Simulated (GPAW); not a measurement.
GaS (GaSe-type monolayer), treated twice.

The cell holds 4 atoms: 2 Ga and 2 S. Cell: a = 3.550 Å, b = 3.550 Å, c = 15.300 Å, α = 90.0°, β = 90.0°, γ = 120.0°. Vacuum lies along c.

```
Ga S
1.0
     3.54969    0.00000    0.00000
    -1.77484    3.07412    0.00000
     0.00000    0.00000   15.30000
Ga S
2 2
Direct
  0.33333 0.66667 0.57908
  0.33333 0.66667 0.42092
  0.66667 0.33333 0.65060
  0.66667 0.33333 0.34940
```

The structure was relaxed with LDA. The runs that relaxed it are not among those shown.

The first (GPAW, one-shot HSE06 on LDA, PAW, 9×9×1 mesh, static) moved the gap on the mesh from 2.49 eV to 3.42 eV.

**Question.** What gap does the second give (GPAW, G0W0 on LDA, extrapolated in the cutoff, PAW, 9×9×1 mesh, screening to 80 eV, full frequency, Hilbert transform)?

4.14 eV, that is +0.72 eV from the first. The hybrid holds a fixed share of exchange, while G0W0 computes the screening of this system.

These stock PAW sets were not made for GW; the filled d or f shell of Ga lies in the frozen core, which bears on start and correction.

In the G0W0, extrapolated in the cutoff run levels were corrected at 3 k points alone, so a gap called «on the mesh» is the least over those, and an edge elsewhere would be missed.

Measured cost of this study's runs, whether or not they are used above (GPAW, GaS, 4 atoms, cutoff 450 eV), on shared hosts:

| run | level | k-mesh | bands | screening cutoff | frequencies | hardware | wall time |
| --- | --- | --- | --- | --- | --- | --- | --- |
| SCF | LDA | 12×12×1 | – | – | – | 16 MPI ranks of AMD EPYC 7R43 (Zen 3) | 11 s |
| states at fixed density | LDA | 9×9×1 | 281 | – | – | 12 MPI ranks of AMD EPYC 7R43 (Zen 3) | 55 s |
| hybrid levels | HSE06 on LDA | 9×9×1 | – | – | – | 16 MPI ranks of AMD EPYC 7R43 (Zen 3) | 7.2 s |
| G0W0 | LDA | 9×9×1 | – | 80 eV | full frequency | 16 MPI ranks of AMD EPYC 7R43 (Zen 3) | 6 min |

Each time is that of one step. Some steps read the files of earlier runs, which need not all be listed here.

[Paths, hosts, dates, memory and timing lines, banners, echoed tables and standing remarks are left out of the program output.]

[Logs are printed without paths, hosts, clocks, repeated set-up lines and the standing remarks that a program may print on its own settings, such as how far it seeks lower states.]

[Runs of the session that timed out or met a known fault of the program may be left out.]

[Hosts, paths, dates, database ids (printed as entryN), source tags and the programs' standing remarks are cut or masked in the printed files.]
